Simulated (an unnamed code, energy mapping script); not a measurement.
# CrTe in the NiAs structure: J from the energies of magnetic orders

Aim: the exchange couplings of CrTe in the NiAs structure from the energies of a few collinear orders, and the ordering temperature that they give.

Main program and level: unnamed code; PBE0; plane waves, collinear spin, no spin–orbit coupling.

## (1) The starting structure

Symmetry: P6_3/mmc, No. 194, hexagonal system. Conventional cell: a = 4.211 Å, b = 4.211 Å, c = 6.458 Å, α = 90.00°, β = 90.00°, γ = 120.00°. Cr has 6 Te at 2.92 Å and 2 Cr at 3.23 Å nearest. Nearest to Te lie 6 Cr at 2.92 Å. NiAs prototype, lattice guessed from radii. Farther neighbours and most contacts between anions are not listed.

Coordinates:

```cif
data_structure
_symmetry_space_group_name_H-M 'P 1'
_symmetry_Int_Tables_number 1
_cell_length_a 4.2106
_cell_length_b 4.2106
_cell_length_c 6.4576
_cell_angle_alpha 90.000
_cell_angle_beta 90.000
_cell_angle_gamma 120.000
_cell_volume 99.15
loop_
_atom_site_label
_atom_site_type_symbol
_atom_site_fract_x
_atom_site_fract_y
_atom_site_fract_z
_atom_site_occupancy
Cr1 Cr 0.00000 0.00000 0.00000 1
Cr2 Cr 0.00000 0.00000 0.50000 1
Te3 Te 0.33333 0.66667 0.25000 1
Te4 Te 0.66667 0.33333 0.75000 1
```

This cell was built for the study (NiAs prototype, lattice guessed from radii), not taken from an experiment; the compound need not form in this structure.

The cell was relaxed beforehand in the unnamed code under PBE with U = 2.8 eV on Cr d, ortho-atomic projectors, from parallel moments.

A hybrid functional removes part of the self-interaction of all shells with no element-specific parameter, at many times the cost.

## (2) Parallel start in cell A (4 atoms)

Each cell gets its own parallel run on the same mesh, so that most of the mesh error cancels in the differences.

Input file input.yaml:

```yaml
crystal:
  lattice:
    - [4.210589766, 2.9552e-05, 0.0]
    - [-2.105320476, 3.646462927, 0.0]
    - [0.0, 0.0, 6.457606841]
  atoms:
    - { symbol: Cr, position: [0.0, 0.0, 0.0], spin: 3.0 }
    - { symbol: Cr, position: [0.0, 0.0, 0.5], spin: 3.0 }
    - { symbol: Te, position: [0.333333333, 0.666666667, 0.25] }
    - { symbol: Te, position: [0.666666667, 0.333333333, 0.75] }
magnetization:
  spin_polarized: true
kpoints:
  mp_grid: { grid: [5, 5, 3] }
hamiltonian:
  xc: pbe0
scf:
  occupations: { method: fermi_dirac, width: 0.05 }
output:
  eigenvalues: true
```

On the command line:

```
$ dft run input.yaml --threads 4 --pin off --max-ram 8192MiB --backend cpu --events-out ev --progress --plain --runs-dir out
```

Numbers of over 12 decimals in the logs are rounded to 6 here.

The log of the run:

```text
Engine: dft, aarch64-unknown-linux-gnu
Pseudopotentials: kind: paw
Pseudopotential: Cr, paw, valence charge 14, recommended cutoff 420 eV (normal), Cr.paw
Pseudopotential: Te, paw, valence charge 16, recommended cutoff 420 eV (normal), Te.paw
Functional definition: PBE0
  parameter a = 0.25
  parameter kappa = 0.804
  parameter beta = 0.066725
  exchange = (1 - a)*pbe_x(kappa = kappa, mu = beta*pi^2/3) + a*exact_x
  correlation = pbe_c(beta = beta)
Crystal: 4 atoms, lattice volume = 99.149 Å³
Basis set: ecut = 420 eV, 1923 PW (Γ)
Bands: 40, of which v1, the nominal top of the filled ones, is band 30 counted from 1 (29 counted from 0)
Symmetry: 24 space group operations
Space group: P63/mmc (ITA 194), of the structure as read, at distance tolerance 4.6e-5 Å
Magnetic group: BNS 194.263 (UNI 1493), of the structure as read, at distance tolerance 4.6e-5 Å
k-points: 10 of 75
Non-local potential: Cr, projectors of the file, l = 0: 3, l = 1: 2, l = 2: 3, l = 3: 1
Non-local potential: Te, projectors of the file, l = 0: 2, l = 1: 2, l = 2: 2, l = 3: 2
PAW form: soft (Blöchl's): semilocal exchange-correlation on the pseudo side does not see the compensation charge
PAW frozen core: Cr, regenerated for the run's functional, and the local potential with it (the file was generated under x = pbe(κ = 0.804, μ = 0.219515), c = pbe(β = 0.066725))
PAW frozen core: Te, regenerated for the run's functional, and the local potential with it (the file was generated under x = pbe(κ = 0.804, μ = 0.219515), c = pbe(β = 0.066725))
PAW one-centre angular grid: Cr, 590 points (default); XC on 64 Gauss nodes
PAW one-centre angular grid: Te, 590 points (default); XC on 64 Gauss nodes
Initial density: superposition of atomic densities (chi_scale 0.1, normalization cell)
Starting moments: Σ|m| = 6 μB on 2 of 4 sites
Initial wavefunctions: pseudopotential atomic-orbital guess
Functional: x = pbe(κ = 0.804, μ = 0.219515), c = pbe(β = 0.066725), warm-up for x = 0.75 pbe(κ = 0.804, μ = 0.219515) + 0.25 exact, c = pbe(β = 0.066725)
iter 1 solved again at ethr=1.28e-2 eV; its pass at ethr=1.00e-1 eV (dr2=7.71e0 eV) is discarded
SCF iter   1: F=—  HF=-20715.777049 eV  |F-HF|=—  |Δ(HF+E_count)|=         —  Δρ=5.15e-2 (↑5.15e-2 ↓3.50e-2)  dr2=7.87e0  dr2_m=3.57e-1  M=6.866 μB ∫|m|=6.956 μB  β_m=1.00  ethr=1.28e-2  ⟨swp⟩=3.2  Hψ=3817  notcnv=0
preconditioner: auto → Kerker (q_TF=auto, 2.509 Å⁻¹)  [metal: Δε(μ)=0.039 eV  Ē_g=7.023 eV  σ=0.050 eV  W_gap=0.19  n_scr=22 (ndim 8)  ℏωp=18.3 eV  f_vac=0.000  D(μ)=4.70/eV (n_scr^D=36)]
spin=Collinear: Kerker preconditioning applied to the charge; magnetization (m = ρ↑ − ρ↓) channel mixes plain (no charge-response kernel on spin).
SCF iter   2: F=—  HF=-20715.371663 eV  |F-HF|=—  |Δ(HF+E_count)|=   4.05e-1  Δρ=3.06e-2 (↑1.72e-2 ↓3.06e-2)  dr2=7.88e-1  dr2_m=4.33e-1  M=7.554 μB ∫|m|=7.898 μB  β_m=1.00  ethr=1.28e-2  ⟨swp⟩=3.2  Hψ=1760  notcnv=0
SCF iter   3: F=—  HF=-20715.180909 eV  |F-HF|=—  |Δ(HF+E_count)|=   1.91e-1  Δρ=1.24e-2 (↑1.24e-2 ↓9.60e-3)  dr2=1.22e-1  dr2_m=6.68e-2  M=7.756 μB ∫|m|=8.271 μB  β_m=1.00  ethr=1.31e-3  ⟨swp⟩=4.4  Hψ=1972  notcnv=0  defer=3
SCF iter   4: F=—  HF=-20715.219513 eV  |F-HF|=—  |Δ(HF+E_count)|=   3.86e-2  Δρ=3.57e-3 (↑3.57e-3 ↓3.17e-3)  dr2=3.69e-2  dr2_m=8.24e-4  M=7.807 μB ∫|m|=8.363 μB  β_m=1.00  ethr=2.04e-4  ⟨swp⟩=4.0  Hψ=2162  notcnv=0  defer=2
SCF iter   5: F=—  HF=-20715.313573 eV  |F-HF|=—  |Δ(HF+E_count)|=   9.41e-2  Δρ=4.05e-3 (↑4.05e-3 ↓1.71e-3)  dr2=1.23e-2  dr2_m=6.46e-3  M=7.833 μB ∫|m|=8.455 μB  β_m=1.00  ethr=6.15e-5  ⟨swp⟩=4.1  Hψ=2131  notcnv=0  defer=2
SCF iter   6: F=—  HF=-20715.349898 eV  |F-HF|=—  |Δ(HF+E_count)|=   3.63e-2  Δρ=1.44e-3 (↑1.44e-3 ↓2.71e-4)  dr2=3.13e-3  dr2_m=4.72e-4  M=7.844 μB ∫|m|=8.477 μB  β_m=1.00  ethr=2.06e-5  ⟨swp⟩=3.2  Hψ=1692  notcnv=0  defer=2
SCF iter   7: F=—  HF=-20715.379342 eV  |F-HF|=—  |Δ(HF+E_count)|=   2.94e-2  Δρ=3.79e-4 (↑3.79e-4 ↓3.48e-4)  dr2=4.09e-4  dr2_m=1.95e-5  M=7.848 μB ∫|m|=8.482 μB  β_m=0.30  ethr=5.22e-6  ⟨swp⟩=3.0  Hψ=1652  notcnv=0  defer=1
Mixer restart at iter 7: flushing history
spin-set hold released at iteration 7 (site moments contracting): the magnetisation degrees of freedom join the quasi-Newton model from the next iteration; the mixer history was flushed
SCF iter   8: F=—  HF=-20715.396792 eV  |F-HF|=—  |Δ(HF+E_count)|=   1.75e-2  Δρ=4.23e-4 (↑3.14e-4 ↓4.23e-4)  dr2=4.24e-4  dr2_m=3.03e-5  M=7.851 μB ∫|m|=8.487 μB  β_m=0.65  ethr=6.82e-7  ⟨swp⟩=3.2  Hψ=1577  notcnv=0  defer=1
[...]
SCF 1 converged in 16 iterations: F = -20715.414131 eV  dr2 = 3.12e-10
  greatest PAW one-centre occupation: 1.000 electrons in one spin orbital (limit 2), on the Cr atom at site 1 (counted from 0), in its partial waves of l = 0
Initial density: handed on by an earlier stage of this run
Starting moments: Σ|m| = 6 μB on 2 of 4 sites; this step starts from the density that it was given
Initial wavefunctions: those handed on with the density
Functional: x = 0.75 pbe(κ = 0.804, μ = 0.219515) + 0.25 exact, c = pbe(β = 0.066725)
Frozen-core exchange: fock
[...]
greatest PAW one-centre occupation: 1.001 electrons in one spin orbital (limit 2), on the Cr atom at site 0 (counted from 0), in its partial waves of l = 1
hybrid outer 2: dexx = +5.490e-3 eV, tail = 6.68e-3 eV, magnetization grown 1.0100 times (not accepted), Δε = 1.70e-1 eV (about 8.11e-2 eV left of the loop's levels)
Frozen-core exchange: fock
[...]
preconditioner: auto → none  [insulator: Δε(μ)=0.165 eV  Ē_g=9.927 eV  σ=0.050 eV  W_gap=0.67  n_scr=22 (ndim 8)  ℏωp=18.3 eV  f_vac=0.013  D(μ)=0.70/eV (n_scr^D=2)]
[...]
SCF 4 converged in 4 iterations: F = -20722.607647 eV  dr2 = 6.91e-8
hybrid outer 3: dexx = +1.817e-3 eV, tail = 3.00e-3 eV, magnetization grown 1.0028 times (not accepted), Δε = 7.94e-2 eV (about 8.22e-2 eV left of the loop's levels)
Frozen-core exchange: fock
[...]
preconditioner: auto → none  [insulator: Δε(μ)=0.301 eV  Ē_g=9.937 eV  σ=0.050 eV  W_gap=0.82  n_scr=22 (ndim 8)  ℏωp=18.3 eV  f_vac=0.013  D(μ)=0.48/eV (n_scr^D=0)]
[...]
SCF iter   2: F=—  HF=-20722.610356 eV  |F-HF|=—  |Δ(HF+E_count)|=   8.56e-6  Δρ=1.82e-5 (↑1.82e-5 ↓1.18e-5)  dr2=5.12e-5  dr2_m=1.69e-7  M=8.000 μB ∫|m|=9.238 μB  β_m=0.54  ethr=2.41e-10  ⟨swp⟩=4.5  Hψ=4424  notcnv=0
SCF iter   3: F=-20722.610692 eV  HF=-20722.610695 eV  |F-HF|=2.89e-6  |Δ(HF+E_count)|=   3.39e-4  Δρ=9.72e-5 (↑9.72e-5 ↓3.94e-5)  dr2=7.21e-6  dr2_m=3.90e-6  M=8.000 μB ∫|m|=9.243 μB  ethr=2.41e-10  ⟨swp⟩=5.0  Hψ=3059  notcnv=0
SCF 5 stopped early in 3 iterations: F = -20722.610692 eV  dr2 = 7.21e-6
hybrid outer 4: dexx = +3.772e-4 eV, tail = 9.57e-4 eV, Δε = 1.88e-1 eV (about 1.06e-1 eV left of the loop's levels)
Frozen-core exchange: fock
SCF iter   1: F=—  HF=-20722.610393 eV  |F-HF|=—  |Δ(HF+E_count)|=         —  Δρ=5.51e-5 (↑5.51e-5 ↓1.27e-5)  dr2=1.33e-5  dr2_m=8.98e-7  M=8.000 μB ∫|m|=9.245 μB  β_m=0.30  ethr=2.34e-7  ⟨swp⟩=4.2  Hψ=1701  notcnv=0
preconditioner: auto → none  [insulator: Δε(μ)=0.376 eV  Ē_g=9.941 eV  σ=0.050 eV  W_gap=0.83  n_scr=22 (ndim 8)  ℏωp=18.3 eV  f_vac=0.013  D(μ)=0.46/eV (n_scr^D=0)]
iter 2 solved again at ethr=2.51e-10 eV; its pass at ethr=4.21e-9 eV (dr2=1.51e-7 eV) is discarded
SCF iter   2: F=—  HF=-20722.610393 eV  |F-HF|=—  |Δ(HF+E_count)|=   2.20e-7  Δρ=1.65e-5 (↑1.65e-5 ↓5.46e-6)  dr2=1.10e-5  dr2_m=7.62e-8  M=8.000 μB ∫|m|=9.245 μB  β_m=0.57  ethr=2.51e-10  ⟨swp⟩=2.6  Hψ=3089  notcnv=0
SCF iter   3: F=—  HF=-20722.610706 eV  |F-HF|=—  |Δ(HF+E_count)|=   3.12e-4  Δρ=1.18e-5 (↑8.90e-6 ↓1.18e-5)  dr2=3.79e-7  dr2_m=5.14e-8  M=8.000 μB ∫|m|=9.246 μB  β_m=0.57  ethr=2.51e-10  ⟨swp⟩=4.3  Hψ=2477  notcnv=0
SCF iter   4: F=—  HF=-20722.610706 eV  |F-HF|=—  |Δ(HF+E_count)|=   3.11e-8  Δρ=3.92e-6 (↑3.92e-6 ↓3.84e-6)  dr2=1.84e-7  dr2_m=1.15e-8  M=8.000 μB ∫|m|=9.246 μB  β_m=0.68  ethr=2.51e-10  ⟨swp⟩=3.0  Hψ=1625  notcnv=0
SCF iter   5: F=-20722.610706 eV  HF=-20722.610706 eV  |F-HF|=1.05e-9  |Δ(HF+E_count)|=   5.25e-7  Δρ=5.27e-6 (↑5.27e-6 ↓3.15e-6)  dr2=3.67e-8  dr2_m=1.14e-8  M=8.000 μB ∫|m|=9.246 μB  ethr=5.86e-12  ⟨swp⟩=5.2  Hψ=2769  notcnv=0
SCF 6 converged in 5 iterations: F = -20722.610706 eV  dr2 = 3.67e-8
hybrid outer 5: dexx = +1.649e-6 eV, tail = 2.24e-6 eV, Δε = 4.37e-3 eV (about 6.95e-4 eV left of the loop's levels)
Frozen-core exchange: fock
SCF iter   1: F=—  HF=-20722.610706 eV  |F-HF|=—  |Δ(HF+E_count)|=         —  Δρ=7.28e-6 (↑7.28e-6 ↓3.66e-6)  dr2=2.94e-8  dr2_m=1.89e-8  M=8.000 μB ∫|m|=9.246 μB  β_m=0.30  ethr=1.67e-9  ⟨swp⟩=5.3  Hψ=1713  notcnv=0
preconditioner: auto → none  [insulator: Δε(μ)=0.376 eV  Ē_g=9.942 eV  σ=0.050 eV  W_gap=0.83  n_scr=22 (ndim 8)  ℏωp=18.3 eV  f_vac=0.013  D(μ)=0.46/eV (n_scr^D=0)]
SCF iter   2: F=-20722.610706 eV  HF=-20722.610706 eV  |F-HF|=8.08e-10  |Δ(HF+E_count)|=   2.99e-9  Δρ=2.28e-6 (↑2.28e-6 ↓9.50e-7)  dr2=7.00e-9  dr2_m=1.49e-9  M=8.000 μB ∫|m|=9.246 μB  ethr=4.15e-11  ⟨swp⟩=3.1  Hψ=1700  notcnv=0
SCF 7 converged in 2 iterations: F = -20722.610706 eV  dr2 = 7.00e-9
hybrid outer 6: dexx = +1.009e-8 eV, tail = 2.20e-8 eV, Δε = 1.88e-4 eV (about 8.80e-5 eV left of the loop's levels)
this state was not tested for a lower state beside it, because the functional holds exact exchange (a hybrid, or Hartree-Fock), whose exchange loop this test does not read (fock_operator); the stability check (scf.self_checks: high) cannot read this state: a pseudopotential is PAW: the check reads norm-conserving sets alone
hybrid SCF converged: 6 outer / 28 inner (+16 warm-up), last move |dexx| = 1.01e-8 eV, tail = 2.20e-8 eV
Magnetization: 8.0000 μB (34.0000 up, 26.0000 down)
Absolute magnetization: 9.2538 μB (∫|ρ↑−ρ↓|, with the PAW one-centre terms)
Spin contamination: 0.4451 ħ² per cell (⟨S²⟩ above its minimum at these occupations)
Per-site moments (μB) at R_I (Å): [(3.986824, 1.203764), (3.986824, 1.203764), (-0.246111, 1.203764), (-0.246111, 1.203764)]
Free energy (F): -20722.610706 eV
Frozen-core exchange: fock
Harris-Foulkes:  -20722.610706 eV  (|F-HF|=8.08e-10)
Internal energy: -20722.606803 eV  (E = F + TS)
E sigma→0 (E₀):  -20722.608755 eV
Entropy (-TS):   -0.003903 eV (-0.976 meV/atom)
Fermi energy:    10.555023 eV
--- Per-component energies (eV) ---
  E_band       = -1144.166512
  E_kinetic    = 1046.534763
  E_local      = -5794.848202  (includes V_loc(G=0)·N_el)
  E_nonlocal   = -447.316514
  E_hartree    = 3020.372095
  E_xc         = -403.134424
  E_vxc        = -430.378553  (∫ρ·V_xc dr)
  E_exx        = -229.420019  (= α·E_x^exact, valence–valence)
  E_paw        = -11629.552409  (= ΣΔE_a)
  E_vpaw       = -1100.065128  (= ΣTr[D̂ρ^β])
  E_aug_tail   = 0.000368  (compensation charges beyond the density's cutoff)
  E_ewald      = -6284.523709
  E_core_change = -0.718752  (= ΣΔE_core)
  E_smearing   = -0.003903  (= −TS)
  E_closure    = -0.000000  (closes the sum)
  Σ components = -20722.610706   (vs F -20722.610706, Δ=0.00e0)
--- Band table (eV; the first three rows and the last of 20) ---
  k-point 0 ↑: bands = [... 26 lower, 7.3249, 7.3249, 8.3629, 8.3629, 8.7534, 9.2125, 9.2125, 10.1595, ... 6 higher]
  k-point 1 ↑: bands = [... 26 lower, 7.1639, 7.1639, 7.5729, 7.5729, 8.2596, 8.3966, 10.8492, 10.8492, ... 6 higher]
  k-point 2 ↑: bands = [... 26 lower, 6.9562, 7.4337, 7.8917, 7.9151, 8.3428, 8.6653, 8.7425, 11.0941, ... 6 higher]
  k-point 9 ↓: bands = [... 26 lower, 13.4997, 13.9003, 14.5762, 14.6647, 15.0318, 15.2029, 15.5326, 15.5844, ... 6 higher]
```

Elapsed: 61 s, on 4 threads of Arm Neoverse V1, shared host; peak memory 1.6 GiB.

Reading the cycles: dr2 is the Hartree energy of the density residual (eV), the measure of convergence; HF is the Harris–Foulkes estimate of the energy, which meets the free energy F at convergence.

Spin moment in the sphere by atom:

```
atom  spin moment in the sphere (μB)
 Cr1                            3.99
 Cr2                            3.99
 Te3                           -0.25
 Te4                           -0.25
```

The run ends ferromagnetic.

## (3) Run 2 (compensated +−; cell A, 4 atoms)

This order reverses 2 of the 2 neighbours at 3.23 Å and 0 of the 6 neighbours at 4.21 Å, counted for an average magnetic atom.

input.yaml, as its differences from that of step 2:

```diff
@@ -7,3 +7,3 @@
     - { symbol: Cr, position: [0.0, 0.0, 0.0], spin: 3.0 }
-    - { symbol: Cr, position: [0.0, 0.0, 0.5], spin: 3.0 }
+    - { symbol: Cr, position: [0.0, 0.0, 0.5], spin: -3.0 }
     - { symbol: Te, position: [0.333333333, 0.666666667, 0.25] }
```

The log of the run:

```text
[...]
Crystal: 4 atoms, lattice volume = 99.149 Å³
Basis set: ecut = 420 eV, 1923 PW (Γ)
Bands: 40, of which v1, the nominal top of the filled ones, is band 30 counted from 1 (29 counted from 0)
Symmetry: 12 space group operations
[...]
k-points: 12 of 75
[...]
Starting moments: Σ|m| = 6 μB on 2 of 4 sites
Starting magnetic order: altermagnet, g-wave, bulk spin-momentum locking; spin-degenerate planes through Γ normal to [0 0 1], [1 -1 0], [1 2 0], [2 1 0] of the run's lattice
[...]
SCF iter  11: F=—  HF=-20715.145656 eV  |F-HF|=—  |Δ(HF+E_count)|=   1.57e-5  Δρ=1.07e-4 (↑6.66e-5 ↓1.07e-4)  dr2=1.91e-5  dr2_m=4.59e-6  M=-0.001 μB ∫|m|=7.865 μB  β_m=0.79  ethr=3.50e-8  ⟨swp⟩=3.0  Hψ=3466  notcnv=0
eigensolver tolerance schedule: the retry pair's looser diagonalisation over-reported the residual by 0.10 of it (diagonalisation noise at 0.11 of the residual, at the tolerance the schedule requests for it); recorded, not acted on — ethr = c·dr2/N_el stays at c = 1.0e-1
SCF iter  12: F=—  HF=-20715.145661 eV  |F-HF|=—  |Δ(HF+E_count)|=   5.36e-6  Δρ=7.43e-5 (↑3.81e-5 ↓7.43e-5)  dr2=9.46e-6  dr2_m=1.56e-6  M=-0.000 μB ∫|m|=7.866 μB  β_m=0.72  ethr=3.18e-8  ⟨swp⟩=3.1  Hψ=1899  notcnv=0
[...]
SCF iter  17: F=-20715.145662 eV  HF=-20715.145662 eV  |F-HF|=7.64e-11  |Δ(HF+E_count)|=  2.26e-10  Δρ=2.54e-7 (↑1.34e-7 ↓2.54e-7)  dr2=1.21e-10  dr2_m=8.95e-12  M=-0.000 μB ∫|m|=7.866 μB  ethr=4.31e-12  ⟨swp⟩=3.9  Hψ=2192  notcnv=0
SCF 1 converged in 17 iterations: F = -20715.145662 eV  dr2 = 1.21e-10
[...]
Frozen-core exchange: fock
[...]
SCF 2 converged in 8 iterations: F = -20721.791832 eV  dr2 = 9.11e-9
[...]
hybrid outer 1: dexx = +1.110e-1 eV, tail = 9.61e-2 eV
Frozen-core exchange: fock
[...]
SCF 3 converged in 7 iterations: F = -20721.935268 eV  dr2 = 2.47e-9
[...]
Frozen-core exchange: fock
[...]
SCF 4 stopped early in 3 iterations: F = -20721.956287 eV  dr2 = 2.19e-4
[...]
Frozen-core exchange: fock
[...]
SCF 5 converged in 9 iterations: F = -20721.956717 eV  dr2 = 5.87e-8
[...]
Frozen-core exchange: fock
[...]
SCF 6 converged in 2 iterations: F = -20721.956717 eV  dr2 = 4.40e-8
[...]
Magnetization: 0.0000 μB (30.0000 up, 30.0000 down)
Absolute magnetization: 8.6827 μB (∫|ρ↑−ρ↓|, with the PAW one-centre terms)
[...]
Per-site moments (μB) at R_I (Å): [(3.926345, 1.203764), (-3.926353, 1.203764), (1.2280330766585982e-5, 1.203764), (1.228033076640492e-5, 1.203764)]
Free energy (F): -20721.956717 eV
Frozen-core exchange: fock
[...]
Internal energy: -20721.951561 eV  (E = F + TS)
E sigma→0 (E₀):  -20721.954139 eV
Entropy (-TS):   -0.005156 eV (-1.289 meV/atom)
Fermi energy:    10.536715 eV
[...]
--- Band table (eV; the first three rows and the last of 24) ---
  k-point 0 ↑: bands = [... 26 lower, 9.0511, 9.0511, 9.8408, 10.0811, 10.0811, 13.8775, 13.8804, 14.4470, ... 6 higher]
  k-point 1 ↑: bands = [... 26 lower, 8.2450, 8.2605, 8.2605, 11.2805, 11.2805, 13.3167, 14.0935, 14.0935, ... 6 higher]
  k-point 2 ↑: bands = [... 26 lower, 7.7314, 8.3848, 8.3961, 10.7287, 11.2053, 13.6953, 14.6878, 14.7535, ... 6 higher]
  k-point 11 ↓: bands = [... 26 lower, 7.4338, 7.5461, 7.7086, 9.9603, 10.9376, 13.4946, 14.6538, 14.8093, ... 6 higher]
```

The job ended after 69 s (4 threads; peak memory 1.7 GiB; 4.2 min of CPU time).

Spin moment in the sphere by atom:

```
atom  spin moment in the sphere (μB)
 Cr1                            3.93
 Cr2                           -3.93
 Te3                            0.00
 Te4                            0.00
```

The run ends antiferromagnetic, 327.31 meV a magnetic atom above the parallel order of its cell (energies taken at zero occupation width, not the printed F).

[end of part 1 of 2]

[Logs and program files are shortened in this print: banners, set-up blocks, solver, clock and traceback lines can be left out without a mark of their own.]

[Logs are printed without paths, hosts, clocks, repeated set-up lines and the standing remarks that a program may print on its own settings, such as how far it seeks lower states.]

[Hosts, paths, dates, database ids (printed as entryN), source tags and the programs' standing remarks are cut or masked in the printed files.]

[Where a cell is said to come from a database of computed structures, the database is the Materials Project.]
